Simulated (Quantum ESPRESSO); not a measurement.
# 1T-HfS2, 1 layer, rectangular cell: a series in strain along the first axis, part 3 of 7

Aim: how the results for 1T-HfS2, 1 layer, rectangular cell change with strain along the first axis.

Quantum ESPRESSO 7.5; plane-wave DFT, PBE, GBRV ultrasoft pseudopotentials.

So far. Step 2 (Variable-cell relaxation of the reference):  The last row is no step: it is a fresh SCF in the final cell with a new plane-wave basis, +1 meV from the row before. Step 3 (Relaxing the ions, -4 %): The relaxation lowers the energy by 6 meV an atom.

### 4. Self-consistent run, -4 %

The self-consistent run of this member.

File m0.scf.in:

```
&control
  prefix = 'm0.scf'
  outdir = './out'
  pseudo_dir = './pseudo'
  calculation = 'scf'
  tprnfor = .true.
/
&system
  ibrav = 0
  nat = 6
  ntyp = 2
  ecutwfc = 40
  ecutrho = 200
  occupations = 'smearing'
  smearing = 'fd'
  degauss = 0.002
  nbnd = 28
/
&electrons
  conv_thr = 1e-09
  mixing_beta = 0.4
  electron_maxstep = 120
  mixing_mode = 'plain'
/
ATOMIC_SPECIES
  S   32.0600  s_pbe_v1.4.uspp.F.UPF
  Hf  178.4900  hf_pbe_v1.uspp.F.UPF
CELL_PARAMETERS angstrom
  3.50851817184000 0.00000000000000 0.00000000000000
  0.00000000000000 6.32755467500000 0.00000000000000
  0.00000000000000 0.00000000000000 18.21215919100000
ATOMIC_POSITIONS crystal
  S   0.500000000000 0.169679260900 0.418937320600
  S   0.000000000000 0.669679194200 0.418937332600
  Hf  0.000000000000 0.000000000000 0.500000000000
  Hf  0.500000000000 0.500000000000 0.500000000000
  S   0.000000000000 0.330320805700 0.581062667400
  S   0.500000000000 0.830320739000 0.581062679400
K_POINTS automatic
  8 4 1 0 0 0
```

Command:

```
$ OMP_NUM_THREADS=1 mpirun -n 4 pw.x -nk 2 -in m0.scf.in > m0.scf.out
```

Output:

```text
[banner, memory and clock lines left out]
Program PWSCF v.7.5 starts
[citation notice left out]

[...]
Message from routine setup:
[...]
bravais-lattice index     =            0
     lattice parameter (alat)  =       6.6301  a.u.
     unit-cell volume          =    2728.4605 (a.u.)^3
     number of atoms/cell      =            6
     number of atomic types    =            2
     number of electrons       =        48.00
     number of Kohn-Sham states=           28
     kinetic-energy cutoff     =      40.0000  Ry
     charge density cutoff     =     200.0000  Ry
     scf convergence threshold =      1.0E-09
     mixing beta               =       0.4000
     number of iterations used =            8  plain     mixing
     Exchange-correlation= SLA  PW   PBE  PBE
                           (   1   4   3   4   0   0   0)

[...]
PseudoPot. # 1 for S  read from file:
     ./pseudo/s_pbe_v1.4.uspp.F.UPF
     Pseudo is Ultrasoft + core correction, Zval =  6.0
     Generated by new atomic code, or converted to UPF format
     Using radial grid of  907 points,  6 beta functions with:
                l(1) =   0
                l(2) =   0
                l(3) =   1
                l(4) =   1
                l(5) =   2
                l(6) =   2
     Q(r) pseudized with  8 coefficients,  rinner =    1.300   1.300   1.300
                                                       1.300   1.300

     PseudoPot. # 2 for Hf read from file:
     ./pseudo/hf_pbe_v1.uspp.F.UPF
     Pseudo is Ultrasoft + core correction, Zval = 12.0
     Generated by new atomic code, or converted to UPF format
     Using radial grid of  921 points,  8 beta functions with:
                l(1) =   0
                l(2) =   0
                l(3) =   0
                l(4) =   1
                l(5) =   1
                l(6) =   2
                l(7) =   2
                l(8) =   3
     Q(r) pseudized with  6 coefficients,  rinner =    1.200   1.200   1.200
                                                       1.200   1.200   1.200
                                                       1.200

     atomic species   valence    mass     pseudopotential
     S                 6.00    32.06000     S ( 1.00)
     Hf               12.00   178.49000     Hf( 1.00)

      4 Sym. Ops., with inversion, found

[...]
number of k points=    15  Fermi-Dirac smearing, width (Ry)=  0.0020
[...]
Dense  grid:   130179 G-vectors     FFT dimensions: (  30,  54, 160)

     Smooth grid:    93289 G-vectors     FFT dimensions: (  27,  50, 144)

     Check: negative core charge=   -0.000015

     Initial potential from superposition of free atoms

     starting charge      43.9998, renormalised to      48.0000

     negative rho (up, down):  2.377E-01 0.000E+00
     Starting wfcs are   42 randomized atomic wfcs

     per-process dynamical memory:    79.1 Mb

     Self-consistent Calculation

     iteration #  1     ecut=    40.00 Ry     beta= 0.40
     Davidson diagonalization with overlap
     ethr =  1.00E-02,  avg # of iterations =  3.3

     negative rho (up, down):  2.289E-01 0.000E+00

     total energy              =    -414.87240786 Ry
     estimated scf accuracy    <       2.08868822 Ry

     iteration #  2     ecut=    40.00 Ry     beta= 0.40
[...]
negative rho (up, down):  2.275E-01 0.000E+00

[...]
total energy              =    -414.93613061 Ry
     estimated scf accuracy    <       0.41185932 Ry

     iteration #  3     ecut=    40.00 Ry     beta= 0.40
[...]
negative rho (up, down):  2.288E-01 0.000E+00

[...]
total energy              =    -414.99990036 Ry
     estimated scf accuracy    <       0.04668633 Ry

     iteration #  4     ecut=    40.00 Ry     beta= 0.40
[...]
negative rho (up, down):  2.309E-01 0.000E+00

[...]
total energy              =    -415.01085277 Ry
     estimated scf accuracy    <       0.01396533 Ry

     iteration #  5     ecut=    40.00 Ry     beta= 0.40
[...]
negative rho (up, down):  2.307E-01 0.000E+00

[...]
total energy              =    -415.01283926 Ry
     estimated scf accuracy    <       0.00586864 Ry

     iteration #  6     ecut=    40.00 Ry     beta= 0.40
[...]
negative rho (up, down):  2.313E-01 0.000E+00

[...]
total energy              =    -415.01440118 Ry
     estimated scf accuracy    <       0.00067408 Ry

[...]
iteration # 10     ecut=    40.00 Ry     beta= 0.40
[...]
negative rho (up, down):  2.313E-01 0.000E+00

[...]
total energy              =    -415.01448845 Ry
     estimated scf accuracy    <       0.00000058 Ry

     iteration # 11     ecut=    40.00 Ry     beta= 0.40
[...]
negative rho (up, down):  2.313E-01 0.000E+00

[...]
total energy              =    -415.01448840 Ry
     estimated scf accuracy    <       0.00000018 Ry

     iteration # 12     ecut=    40.00 Ry     beta= 0.40
[...]
negative rho (up, down):  2.313E-01 0.000E+00

[...]
total energy              =    -415.01448847 Ry
     estimated scf accuracy    <       0.00000002 Ry

     iteration # 13     ecut=    40.00 Ry     beta= 0.40
[...]
negative rho (up, down):  2.313E-01 0.000E+00

[...]
End of self-consistent calculation

          k = 0.0000 0.0000 0.0000 ( 11645 PWs)   bands (ev):

   -63.7225 -63.7157 -32.4895 -32.3941 -32.3526 -32.3128 -32.2834 -32.2712
   -14.7661 -13.6415 -13.3858 -13.1552  -6.7124  -6.0635  -4.9697  -4.5034
    -4.2311  -4.2163  -4.0261  -3.3116  -2.8654  -2.6262  -1.9189  -1.6718
    -0.7418   0.0802   0.4610   0.8645

          k = 0.0000 0.1386 0.0000 ( 11670 PWs)   bands (ev):

   -63.7215 -63.7167 -32.4603 -32.3883 -32.3585 -32.3139 -32.3068 -32.2773
   -14.5904 -13.7262 -13.3936 -13.3124  -6.2632  -5.8659  -5.1014  -4.8469
    -4.3655  -4.1303  -3.9826  -3.0719  -2.9489  -2.6382  -2.5637  -2.0293
    -0.6382   0.0825   0.9338   1.2335

[...]
the Fermi energy is    -1.2099 ev

!    total energy              =    -415.01448848 Ry
     estimated scf accuracy    <          2.0E-10 Ry
     smearing contrib. (-TS)   =      -0.00000000 Ry
     internal energy E=F+TS    =    -415.01448848 Ry

     The total energy is F=E-TS. E is the sum of the following terms:
     one-electron contribution =   -1310.68968332 Ry
     hartree contribution      =     655.13219127 Ry
     xc contribution           =    -185.34415649 Ry
     ewald contribution        =     425.88716006 Ry

     convergence has been achieved in  13 iterations

     negative rho (up, down):  2.313E-01 0.000E+00

     Forces acting on atoms (cartesian axes, Ry/au):

     atom    1 type  1   force =    -0.00000000    0.00012531    0.00021075
     atom    2 type  1   force =     0.00000000    0.00012428    0.00021081
     atom    3 type  2   force =     0.00000000    0.00000000    0.00000000
     atom    4 type  2   force =     0.00000000    0.00000000    0.00000000
     atom    5 type  1   force =     0.00000000   -0.00012428   -0.00021081
     atom    6 type  1   force =     0.00000000   -0.00012531   -0.00021075

     Total force =     0.000490     Total SCF correction =     0.000023

[...]
```

The job ended after 52 s (4 MPI ranks of Arm Neoverse V1, shared host; peak memory 1.2 GiB).

This step gave:

```
free energy                          : -5646.5598 eV
Fermi energy                         : -1.210 eV
valence top, on the run's zero       : -1.672 eV
conduction bottom, on the run's zero : -0.7418 eV
gap by band count                    : 0.9300 eV
```

### 5. Potential by pp.x, -4 %

plot_num = 11 writes the bare and Hartree potential, from which vacuum levels or, in a crystal, the mean potential are read.

File m0.pot.in:

```
&inputpp
  prefix = 'm0.scf'
  outdir = './out'
  filplot = 'm0.pot.dat'
  plot_num = 11
/
```

Command:

```
$ OMP_NUM_THREADS=1 mpirun -n 4 pp.x -in m0.pot.in > m0.pot.out
```

Output:

```text
[banner, memory and clock lines left out]
Program POST-PROC v.7.5 starts

          URL

     ./out/m0.scf.save/

     IMPORTANT: XC functional enforced from input :
     Exchange-correlation= PBE
                           (   1   4   3   4   0   0   0)
     Any further DFT definition will be discarded
     Please, verify this is what you really want

     Check: negative core charge=   -0.000015

     negative rho (up, down):  2.313E-01 0.000E+00

     Calling punch_plot, plot_num =  11
     Writing data to file  m0.pot.dat
     Message from routine chdens:
     namelist plot not found or invalid, exiting
```

Elapsed: 1.4 s, on 4 MPI ranks; peak memory 0.23 GiB.

Numbers from this step:

- slope of the potential above: 2.70e-5 eV/Å
- upper vacuum line continued to the top atoms, over the valence top: 6.156 eV
- slope of the potential below: -1.43e-5 eV/Å
- lower vacuum line continued to the bottom atoms, over the valence top: 6.156 eV
- vacuum level at the upper face over the valence top of the mesh: 6.156 eV
- vacuum level at the lower face over the valence top of the mesh: 6.156 eV

Electrostatic potential energy of an electron; zero at the highest filled level of the SCF mesh. Table of potential energy, planar mean by z:

z (Å), potential energy, planar mean (eV) and a bar from the least value:
```
        0       6.16 ##############################
        1       6.16 ##############################
        2       6.16 ##############################
        3       6.16 ##############################
        4       6.16 ##############################
        5       6.15 ##############################
        6       5.92 #############################
        7       0.58 ##################
        8      -7.77 
        9      -5.36 #####
       10      -5.87 ####
       11      -3.63 #########
       12       5.69 #############################
       13       6.14 ##############################
       14       6.15 ##############################
       15       6.16 ##############################
       16       6.16 ##############################
       17       6.16 ##############################
       18       6.16 ##############################
```

(Part 3 of 7 ends here.)

[Logs are printed without paths, hosts, clocks, repeated set-up lines and the standing remarks that a program may print on its own settings, such as how far it seeks lower states.]

[Hosts, paths, dates, database ids (printed as entryN), source tags and the programs' standing remarks are cut or masked in the printed files.]

[Maps of the electrostatic potential energy from the unnamed code leave out the sawtooth potential of an applied field or a dipole correction, so their vacuum need not be flat; planar profiles and work functions include it.]
